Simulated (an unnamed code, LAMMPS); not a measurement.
# Which site? a vacancy of Si in amorphous SiO1.8 (101 atoms), part 4 of 5

Aim: make a vacancy of Si at several sites of amorphous SiO1.8 (101 atoms), relax each, and compare their energies.

unnamed code; Kohn-Sham DFT, revPBE, PAW (set soft_1), plane waves.

The cell: 36 Si and 65 O. The quench rate of 5 K/ps is many orders above laboratory rates. The starting topology of bonds comes from the classical model. Only the Γ point is sampled, in a cell whose shortest periodic width is 12 Å.

So far. Step 3 (Relaxation): The relaxation converged after 35 steps, 37.9 eV below its start, with a largest force component of 0.037 eV/Å. Step 5 (Vacancy of Si, site Si2): The relaxation converged after 72 steps, 11.2 eV below its start, with a largest force component of 0.016 eV/Å.

## Step 6: Vacancy of Si, site Si7

The site has 5 bonded neighbours (SiO4) at 1.81 Å on average. 

The input, input.yaml:

```yaml
crystal:
  lattice:
    - [11.5006, 0.0, 0.0]
    - [0.0, 11.5006, 0.0]
    - [0.0, 0.0, 11.5006]
  atoms:
    [... atom lines 1 to 3 left out ...]
    - { symbol: Si, position: [0.25812, 0.32302, 0.38735] }
    - { symbol: Si, position: [0.42921, 0.75005, 0.75006] }
    - { symbol: Si, position: [0.75998, 0.14497, 0.92379] }
    - { symbol: Si, position: [0.46863, 0.38149, 0.22505] }
    - { symbol: Si, position: [0.35682, 0.16878, 0.56078] }
    - { symbol: Si, position: [0.6479, 0.49945, 0.87846] }
    - { symbol: Si, position: [0.90367, 0.84402, 0.66939] }
    [... atom lines 11 to 100 left out ...]
kpoints:
  mp_grid: { grid: [1, 1, 1] }
hamiltonian:
  xc: revpbe
  pseudopotentials: { kind: paw, paw: { folder: soft_1 } }
scf:
  occupations: { method: fermi_dirac, width: 0.05 }
output:
  forces: true
  eigenvalues: true
relax:
  f_tol: 0.05
  max_steps: 90
```

Started as:

```console
> dft run input.yaml --threads 4 --pin off --max-ram 8192MiB --backend cpu --events-out ev --progress --plain --runs-dir out
```

Numbers of over 12 decimals in the logs are rounded to 6 here.

What it wrote:

```text
[...]
Crystal: 100 atoms, lattice volume = 1521.113 Å³
Basis set: ecut = 420 eV, 29711 PW (Γ), exchange–correlation on 160×160×160 points (8 copies of the dense FFT grid, shifted against one another)
Bands: 365, of which v1, the nominal top of the filled ones, is band 265 counted from 1 (264 counted from 0)
Symmetry: 1 space group operations
[...]
k-points: 1
[...]
SCF iter   1: F=—  HF=-59415.353353 eV  |F-HF|=—  |Δ(HF+E_count)|=         —  Δρ=1.12e-1  dr2=1.90e2  ethr=3.10e-3  ⟨swp⟩=6.0  Hψ=1630  notcnv=0  defer=47
[...]
SCF iter  20: F=—  HF=-59368.724548 eV  |F-HF|=—  |Δ(HF+E_count)|=   7.99e-6  Δρ=6.16e-5  dr2=8.37e-5  ethr=4.62e-8  ⟨swp⟩=2.0  Hψ=483  notcnv=0  defer=90
SCF iter  21: F=-59368.724518 eV  HF=-59368.724550 eV  |F-HF|=3.20e-5  |Δ(HF+E_count)|=   1.20e-6  Δρ=4.08e-5  dr2=4.06e-5  ethr=1.18e-8  ⟨swp⟩=16.0  Hψ=2411  notcnv=0
SCF 1 converged in 21 iterations: F = -59368.724518 eV  dr2 = 4.06e-5
[...]
relax step   1: F+E_penalty+E_count = -59368.72451765 eV  Δ(F+E_penalty+E_count) = +0.000e0 eV  max|allowed force component| = 4.534e0 eV/Å  Δτ_max = 0.0000 Å  (21 SCF iters, dr2 threshold 6.25e-5 eV, accepted)
[...]
relax step   2: F+E_penalty+E_count = -59370.80493580 eV  Δ(F+E_penalty+E_count) = -2.080e0 eV  max|allowed force component| = 4.699e0 eV/Å  Δτ_max = 0.1947 Å  (15 SCF iters, dr2 threshold 1.00e-4 eV, accepted)
[...]
relax step   3: F+E_penalty+E_count = -59373.22478279 eV  Δ(F+E_penalty+E_count) = -2.420e0 eV  max|allowed force component| = 2.076e0 eV/Å  Δτ_max = 0.1946 Å  (14 SCF iters, dr2 threshold 1.00e-4 eV, accepted)
relax step   4: F+E_penalty+E_count = -59374.48959565 eV  Δ(F+E_penalty+E_count) = -1.265e0 eV  max|allowed force component| = 1.296e0 eV/Å  Δτ_max = 0.1949 Å  (12 SCF iters, dr2 threshold 1.00e-4 eV, accepted)
relax step   5: F+E_penalty+E_count = -59375.22484921 eV  Δ(F+E_penalty+E_count) = -7.353e-1 eV  max|allowed force component| = 7.387e-1 eV/Å  Δτ_max = 0.1950 Å  (9 SCF iters, dr2 threshold 1.00e-4 eV, accepted)
relax step   6: F+E_penalty+E_count = -59375.58305868 eV  Δ(F+E_penalty+E_count) = -3.582e-1 eV  max|allowed force component| = 1.665e0 eV/Å  Δτ_max = 0.1949 Å  (8 SCF iters, dr2 threshold 1.00e-4 eV, accepted)
relax step   7: F+E_penalty+E_count = -59375.85871376 eV  Δ(F+E_penalty+E_count) = -2.757e-1 eV  max|allowed force component| = 3.722e-1 eV/Å  Δτ_max = 0.1948 Å  (7 SCF iters, dr2 threshold 1.00e-4 eV, accepted)
relax step   8: F+E_penalty+E_count = -59376.23939517 eV  Δ(F+E_penalty+E_count) = -3.807e-1 eV  max|allowed force component| = 6.634e-1 eV/Å  Δτ_max = 0.1971 Å  (8 SCF iters, dr2 threshold 8.66e-6 eV, accepted)
relax step   9: F+E_penalty+E_count = -59376.67292315 eV  Δ(F+E_penalty+E_count) = -4.335e-1 eV  max|allowed force component| = 9.978e-1 eV/Å  Δτ_max = 0.1949 Å  (8 SCF iters, dr2 threshold 2.75e-5 eV, accepted)
relax step  10: F+E_penalty+E_count = -59377.23774988 eV  Δ(F+E_penalty+E_count) = -5.648e-1 eV  max|allowed force component| = 1.464e0 eV/Å  Δτ_max = 0.1949 Å  (6 SCF iters, dr2 threshold 1.00e-4 eV, accepted)
relax step  11: F+E_penalty+E_count = -59377.92085444 eV  Δ(F+E_penalty+E_count) = -6.831e-1 eV  max|allowed force component| = 1.671e0 eV/Å  Δτ_max = 0.1947 Å  (6 SCF iters, dr2 threshold 1.00e-4 eV, accepted)
relax step  12: F+E_penalty+E_count = -59378.56556677 eV  Δ(F+E_penalty+E_count) = -6.447e-1 eV  max|allowed force component| = 1.115e0 eV/Å  Δτ_max = 0.1947 Å  (6 SCF iters, dr2 threshold 1.00e-4 eV, accepted)
relax step  13: F+E_penalty+E_count = -59378.83484569 eV  Δ(F+E_penalty+E_count) = -2.693e-1 eV  max|allowed force component| = 2.415e0 eV/Å  Δτ_max = 0.1991 Å  (7 SCF iters, dr2 threshold 1.00e-4 eV, accepted)
relax step  14: F+E_penalty+E_count = -59378.98941933 eV  Δ(F+E_penalty+E_count) = -1.546e-1 eV  max|allowed force component| = 1.218e0 eV/Å  Δτ_max = 0.2000 Å  (6 SCF iters, dr2 threshold 1.00e-4 eV, accepted)
relax step  15: F+E_penalty+E_count = -59379.08600643 eV  Δ(F+E_penalty+E_count) = -9.659e-2 eV  max|allowed force component| = 2.503e-1 eV/Å  Δτ_max = 0.1210 Å  (6 SCF iters, dr2 threshold 1.00e-4 eV, accepted)
relax step  16: F+E_penalty+E_count = -59379.11472412 eV  Δ(F+E_penalty+E_count) = -2.872e-2 eV  max|allowed force component| = 5.557e-1 eV/Å  Δτ_max = 0.1285 Å  (7 SCF iters, dr2 threshold 3.91e-6 eV, accepted)
relax step  17: F+E_penalty+E_count = -59379.14253595 eV  Δ(F+E_penalty+E_count) = -2.781e-2 eV  max|allowed force component| = 3.329e-1 eV/Å  Δτ_max = 0.0488 Å  (6 SCF iters, dr2 threshold 1.93e-5 eV, accepted)
relax step  18: F+E_penalty+E_count = -59379.16542095 eV  Δ(F+E_penalty+E_count) = -2.289e-2 eV  max|allowed force component| = 1.434e-1 eV/Å  Δτ_max = 0.1240 Å  (6 SCF iters, dr2 threshold 3.98e-5 eV, accepted)
relax step  19: F+E_penalty+E_count = -59379.17201927 eV  Δ(F+E_penalty+E_count) = -6.598e-3 eV  max|allowed force component| = 2.848e-1 eV/Å  Δτ_max = 0.2000 Å  (8 SCF iters, dr2 threshold 3.81e-6 eV, accepted)
relax step  20: F+E_penalty+E_count = -59379.18728892 eV  Δ(F+E_penalty+E_count) = -1.527e-2 eV  max|allowed force component| = 7.951e-2 eV/Å  Δτ_max = 0.0826 Å  (6 SCF iters, dr2 threshold 1.51e-5 eV, accepted)
relax step  21: F+E_penalty+E_count = -59379.17336972 eV  Δ(F+E_penalty+E_count) = +1.392e-2 eV  max|allowed force component| = 2.097e-1 eV/Å  Δτ_max = 0.2000 Å  (10 SCF iters, rejected (line search))
relax step  22: F+E_penalty+E_count = -59379.19875408 eV  Δ(F+E_penalty+E_count) = -1.147e-2 eV  max|allowed force component| = 5.288e-2 eV/Å  Δτ_max = 0.0969 Å  (9 SCF iters, accepted)
relax step  23: F+E_penalty+E_count = -59379.19997291 eV  Δ(F+E_penalty+E_count) = -1.219e-3 eV  max|allowed force component| = 7.915e-2 eV/Å  Δτ_max = 0.0685 Å  (9 SCF iters, accepted)
relax step  24: F+E_penalty+E_count = -59379.20145875 eV  Δ(F+E_penalty+E_count) = -1.486e-3 eV  max|allowed force component| = 8.254e-2 eV/Å  Δτ_max = 0.0289 Å  (6 SCF iters, dr2 threshold 2.77e-6 eV, accepted)
relax step  25: F+E_penalty+E_count = -59379.20303940 eV  Δ(F+E_penalty+E_count) = -1.581e-3 eV  max|allowed force component| = 3.449e-2 eV/Å  Δτ_max = 0.0227 Å  (5 SCF iters, dr2 threshold 6.81e-6 eV, accepted)
[...]
relax step  26: F+E_penalty+E_count = -59379.20304104 eV  Δ(F+E_penalty+E_count) = -1.633e-6 eV  max|allowed force component| = 3.444e-2 eV/Å  Δτ_max = 0.0000 Å  (5 SCF iters, accepted)
SCF converged after 5 iterations
Free energy (F): -59379.203041 eV
[...]
Internal energy: -59379.203041 eV  (E = F + TS)
E sigma→0 (E₀):  -59379.203041 eV
Entropy (-TS):   -0.000000 eV (-0.000 meV/atom)
Fermi energy:    5.129607 eV
[...]
Σ components = -59379.203041   (vs F -59379.203041, Δ=0.00e0)
--- Forces (eV/Å), atoms counted from 1 ---
  atom   1  Si    -0.02075527    -0.00351847     0.00788288
  atom   2  Si     0.00311472     0.02583062    -0.03443680
  atom   3  Si    -0.00947414    -0.00582496    -0.00221700
  atom   4  Si     0.00105573    -0.00007451    -0.00187845
[...]
atom 100  O     -0.00236944    -0.00826127    -0.00115443
  max |Σ_I F_I| component: 2.87e-5 eV/Å
--- Band table (eV) ---
[...]
--- Relaxed structure (26 steps of the walk, 25 accepted, 0 SCFs on fresh bases) ---
  F+E_penalty+E_count = -59379.20304104 eV   max|allowed force component| = 3.444e-2 eV/Å
  atoms:
    - { symbol: Si, position: [0.902006, 0.483732, 0.836950] }
    - { symbol: Si, position: [0.485516, 0.647683, 0.440497] }
    - { symbol: Si, position: [0.409231, 1.032155, 0.047751] }
    - { symbol: Si, position: [0.258154, 0.321064, 0.388166] }
[...]
- { symbol: O, position: [0.286754, 0.744311, 0.778475] }
```

Wall time 4.8 min (4 threads of Intel Xeon Platinum 8488C (Sapphire Rapids), shared host); peak memory 2 GiB.

The relaxation converged after 26 steps, 10.5 eV below its start, with a largest force component of 0.034 eV/Å.

The surroundings of the place of the removed atom, after relaxation: 10 atoms, nearest first, with positions taken from that point. Atoms keep their numbers of the cell before the removal, where the removed atom was number 7.

```tsv
atom	x	y	z	distance (Å)	bonds
O83	0.59	-1.37	-0.32	1.52	1
O77	1.56	1.02	1.09	2.16	2
O38	-1.35	1.44	0.95	2.19	1
Si6	1.71	1.69	-0.37	2.44	5
Si3	-2.57	0.55	0.75	2.73	3
O41	1.41	1.27	-2.01	2.77	2
Si13	0.72	-2.36	-1.48	2.88	4
O78	0.95	3.14	-0.20	3.28	2
O100	-1.78	-2.50	-1.21	3.31	2
O43	-2.95	-0.61	1.88	3.55	2
```

The column of bonds counts only the pairs O-Si within 2.16 Å, Si-Si within 2.51 Å; other neighbours, such as metal atoms beside each other in a compound, aren't counted, and periodic images can show an atom twice.

The largest move is 1.49 Å, by O41.

## Step 7: Vacancy of Si, site Si17

The site has 4 bonded neighbours (O4) at 1.67 Å on average. 

input.yaml, the sections that differ from step 6:

```yaml
crystal:
  lattice:
    - [11.5006, 0.0, 0.0]
    - [0.0, 11.5006, 0.0]
    - [0.0, 0.0, 11.5006]
  atoms:
    [... atom lines 1 to 13 left out ...]
    - { symbol: Si, position: [0.83951, 0.08901, 0.17548] }
    - { symbol: Si, position: [0.01865, 0.65501, 0.35346] }
    - { symbol: Si, position: [0.98815, 0.59756, 0.60186] }
    - { symbol: Si, position: [0.19305, 0.84185, 0.75859] }
    - { symbol: Si, position: [0.89687, 0.82133, 0.16816] }
    - { symbol: Si, position: [0.97382, 0.74056, 0.90518] }
    - { symbol: Si, position: [0.57345, 0.33385, 0.4799] }
    [... atom lines 21 to 100 left out ...]
# kpoints, hamiltonian, scf, output, relax: as in step 6
```

What it wrote:

```text
[...]
Crystal: 100 atoms, lattice volume = 1521.113 Å³
Basis set: ecut = 420 eV, 29711 PW (Γ), exchange–correlation on 160×160×160 points (8 copies of the dense FFT grid, shifted against one another)
Bands: 365, of which v1, the nominal top of the filled ones, is band 265 counted from 1 (264 counted from 0)
Symmetry: 1 space group operations
[...]
k-points: 1
[...]
SCF iter   1: F=—  HF=-59413.273269 eV  |F-HF|=—  |Δ(HF+E_count)|=         —  Δρ=1.12e-1  dr2=1.99e2  ethr=3.10e-3  ⟨swp⟩=6.0  Hψ=1627  notcnv=0  defer=50
[...]
SCF iter  17: F=—  HF=-59367.790865 eV  |F-HF|=—  |Δ(HF+E_count)|=   1.11e-5  Δρ=5.93e-5  dr2=7.05e-5  ethr=4.27e-8  ⟨swp⟩=2.0  Hψ=283  notcnv=0  defer=91
SCF iter  18: F=-59367.790847 eV  HF=-59367.790873 eV  |F-HF|=2.53e-5  |Δ(HF+E_count)|=   7.71e-6  Δρ=4.78e-5  dr2=3.96e-5  ethr=1.18e-8  ⟨swp⟩=17.0  Hψ=2246  notcnv=0
SCF 1 converged in 18 iterations: F = -59367.790847 eV  dr2 = 3.96e-5
[...]
relax step   1: F+E_penalty+E_count = -59367.79084743 eV  Δ(F+E_penalty+E_count) = +0.000e0 eV  max|allowed force component| = 4.761e0 eV/Å  Δτ_max = 0.0000 Å  (18 SCF iters, dr2 threshold 6.25e-5 eV, accepted)
[...]
relax step   2: F+E_penalty+E_count = -59369.60713098 eV  Δ(F+E_penalty+E_count) = -1.816e0 eV  max|allowed force component| = 3.949e0 eV/Å  Δτ_max = 0.1984 Å  (13 SCF iters, dr2 threshold 1.00e-4 eV, accepted)
[...]
relax step   3: F+E_penalty+E_count = -59371.51216250 eV  Δ(F+E_penalty+E_count) = -1.905e0 eV  max|allowed force component| = 3.398e0 eV/Å  Δτ_max = 0.1938 Å  (18 SCF iters, dr2 threshold 1.00e-4 eV, accepted)
relax step   4: F+E_penalty+E_count = -59372.51676086 eV  Δ(F+E_penalty+E_count) = -1.005e0 eV  max|allowed force component| = 9.184e-1 eV/Å  Δτ_max = 0.1947 Å  (12 SCF iters, dr2 threshold 1.00e-4 eV, accepted)
relax step   5: F+E_penalty+E_count = -59373.02333988 eV  Δ(F+E_penalty+E_count) = -5.066e-1 eV  max|allowed force component| = 5.341e-1 eV/Å  Δτ_max = 0.1950 Å  (14 SCF iters, dr2 threshold 6.16e-5 eV, accepted)
relax step   6: F+E_penalty+E_count = -59373.41857377 eV  Δ(F+E_penalty+E_count) = -3.952e-1 eV  max|allowed force component| = 5.345e-1 eV/Å  Δτ_max = 0.2000 Å  (13 SCF iters, dr2 threshold 2.08e-5 eV, accepted)
relax step   7: F+E_penalty+E_count = -59373.75926947 eV  Δ(F+E_penalty+E_count) = -3.407e-1 eV  max|allowed force component| = 3.545e-1 eV/Å  Δτ_max = 0.1949 Å  (12 SCF iters, dr2 threshold 9.66e-5 eV, accepted)
relax step   8: F+E_penalty+E_count = -59374.05588760 eV  Δ(F+E_penalty+E_count) = -2.966e-1 eV  max|allowed force component| = 3.847e-1 eV/Å  Δτ_max = 0.2000 Å  (11 SCF iters, dr2 threshold 5.53e-5 eV, accepted)
relax step   9: F+E_penalty+E_count = -59374.32262525 eV  Δ(F+E_penalty+E_count) = -2.667e-1 eV  max|allowed force component| = 3.432e-1 eV/Å  Δτ_max = 0.1918 Å  (12 SCF iters, dr2 threshold 6.51e-5 eV, accepted)
relax step  10: F+E_penalty+E_count = -59374.54433921 eV  Δ(F+E_penalty+E_count) = -2.217e-1 eV  max|allowed force component| = 5.836e-1 eV/Å  Δτ_max = 0.1955 Å  (14 SCF iters, dr2 threshold 9.37e-5 eV, accepted)
relax step  11: F+E_penalty+E_count = -59374.72396815 eV  Δ(F+E_penalty+E_count) = -1.796e-1 eV  max|allowed force component| = 1.712e0 eV/Å  Δτ_max = 0.1904 Å  (15 SCF iters, dr2 threshold 1.00e-4 eV, accepted)
relax step  12: F+E_penalty+E_count = -59375.32390743 eV  Δ(F+E_penalty+E_count) = -5.999e-1 eV  max|allowed force component| = 8.710e-1 eV/Å  Δτ_max = 0.2000 Å  (15 SCF iters, dr2 threshold 1.00e-4 eV, accepted)
relax step  13: F+E_penalty+E_count = -59375.63541713 eV  Δ(F+E_penalty+E_count) = -3.115e-1 eV  max|allowed force component| = 1.821e0 eV/Å  Δτ_max = 0.1973 Å  (20 SCF iters, dr2 threshold 1.00e-4 eV, accepted)
relax step  14: F+E_penalty+E_count = -59376.26330987 eV  Δ(F+E_penalty+E_count) = -6.279e-1 eV  max|allowed force component| = 2.180e0 eV/Å  Δτ_max = 0.1929 Å  (13 SCF iters, dr2 threshold 1.00e-4 eV, accepted)
relax step  15: F+E_penalty+E_count = -59376.80613605 eV  Δ(F+E_penalty+E_count) = -5.428e-1 eV  max|allowed force component| = 1.133e0 eV/Å  Δτ_max = 0.1949 Å  (11 SCF iters, dr2 threshold 1.00e-4 eV, accepted)
relax step  16: F+E_penalty+E_count = -59377.13734437 eV  Δ(F+E_penalty+E_count) = -3.312e-1 eV  max|allowed force component| = 8.193e-1 eV/Å  Δτ_max = 0.0927 Å  (8 SCF iters, dr2 threshold 1.00e-4 eV, accepted)
relax step  17: F+E_penalty+E_count = -59377.26206471 eV  Δ(F+E_penalty+E_count) = -1.247e-1 eV  max|allowed force component| = 9.350e-1 eV/Å  Δτ_max = 0.2000 Å  (13 SCF iters, dr2 threshold 1.00e-4 eV, accepted)
relax step  18: F+E_penalty+E_count = -59377.48129860 eV  Δ(F+E_penalty+E_count) = -2.192e-1 eV  max|allowed force component| = 4.875e-1 eV/Å  Δτ_max = 0.0732 Å  (9 SCF iters, dr2 threshold 1.00e-4 eV, accepted)
relax step  19: F+E_penalty+E_count = -59377.61632920 eV  Δ(F+E_penalty+E_count) = -1.350e-1 eV  max|allowed force component| = 8.494e-1 eV/Å  Δτ_max = 0.2000 Å  (11 SCF iters, dr2 threshold 6.46e-5 eV, accepted)
relax step  20: F+E_penalty+E_count = -59377.68547128 eV  Δ(F+E_penalty+E_count) = -6.914e-2 eV  max|allowed force component| = 2.942e-1 eV/Å  Δτ_max = 0.0742 Å  (8 SCF iters, dr2 threshold 1.00e-4 eV, accepted)
relax step  21: F+E_penalty+E_count = -59377.71682358 eV  Δ(F+E_penalty+E_count) = -3.135e-2 eV  max|allowed force component| = 2.002e-1 eV/Å  Δτ_max = 0.0422 Å  (10 SCF iters, dr2 threshold 1.04e-5 eV, accepted)
relax step  22: F+E_penalty+E_count = -59377.49476776 eV  Δ(F+E_penalty+E_count) = +2.221e-1 eV  max|allowed force component| = 1.168e0 eV/Å  Δτ_max = 0.1584 Å  (14 SCF iters, dr2 threshold 4.81e-6 eV, rejected (line search))
relax step  23: F+E_penalty+E_count = -59377.73728281 eV  Δ(F+E_penalty+E_count) = -2.046e-2 eV  max|allowed force component| = 1.305e-1 eV/Å  Δτ_max = 0.0474 Å  (18 SCF iters, accepted)
relax step  24: F+E_penalty+E_count = -59377.74189960 eV  Δ(F+E_penalty+E_count) = -4.617e-3 eV  max|allowed force component| = 1.472e-1 eV/Å  Δτ_max = 0.0369 Å  (9 SCF iters, dr2 threshold 7.23e-6 eV, accepted)
relax step  25: F+E_penalty+E_count = -59377.74448311 eV  Δ(F+E_penalty+E_count) = -2.584e-3 eV  max|allowed force component| = 5.815e-2 eV/Å  Δτ_max = 0.0082 Å  (6 SCF iters, dr2 threshold 9.21e-6 eV, accepted)
[...]
relax step  26: F+E_penalty+E_count = -59377.74629609 eV  Δ(F+E_penalty+E_count) = -1.813e-3 eV  max|allowed force component| = 4.871e-2 eV/Å  Δτ_max = 0.0085 Å  (14 SCF iters, accepted)
SCF converged after 14 iterations
Free energy (F): -59377.746296 eV
[...]
Internal energy: -59377.634537 eV  (E = F + TS)
E sigma→0 (E₀):  -59377.690417 eV
Entropy (-TS):   -0.111759 eV (-1.118 meV/atom)
Fermi energy:    4.277519 eV
[...]
Σ components = -59377.746296   (vs F -59377.746296, Δ=0.00e0)
--- Forces (eV/Å), atoms counted from 1 ---
  atom   1  Si    -0.04419411    -0.01840044     0.03278265
  atom   2  Si    -0.01224723     0.01743057     0.00575518
  atom   3  Si     0.00071315     0.01327237     0.01304222
  atom   4  Si    -0.00463866     0.00130832    -0.01035217
[...]
atom 100  O      0.00458406    -0.00309666    -0.00212908
  max |Σ_I F_I| component: 4.18e-5 eV/Å
--- Band table (eV) ---
[...]
--- Relaxed structure (26 steps of the walk, 25 accepted, 0 SCFs on fresh bases) ---
  F+E_penalty+E_count = -59377.74629609 eV   max|allowed force component| = 4.871e-2 eV/Å
  atoms:
    - { symbol: Si, position: [0.896039, 0.486241, 0.818885] }
    - { symbol: Si, position: [0.427286, 0.607572, 0.524302] }
    - { symbol: Si, position: [0.386568, 0.958531, 0.038843] }
    - { symbol: Si, position: [0.314840, 0.367427, 0.420927] }
[...]
- { symbol: O, position: [0.266017, 0.733954, 0.786332] }
```

Elapsed: 6.1 min, on 4 threads; peak memory 2 GiB; 23 min of CPU time.

The relaxation converged after 26 steps, 9.96 eV below its start, with a largest force component of 0.049 eV/Å.

[end of part 4 of 5]

[Logs are printed without paths, hosts, clocks, repeated set-up lines and the standing remarks that a program may print on its own settings, such as how far it seeks lower states.]

[Hosts, paths, dates, database ids (printed as entryN), source tags and the programs' standing remarks are cut or masked in the printed files.]
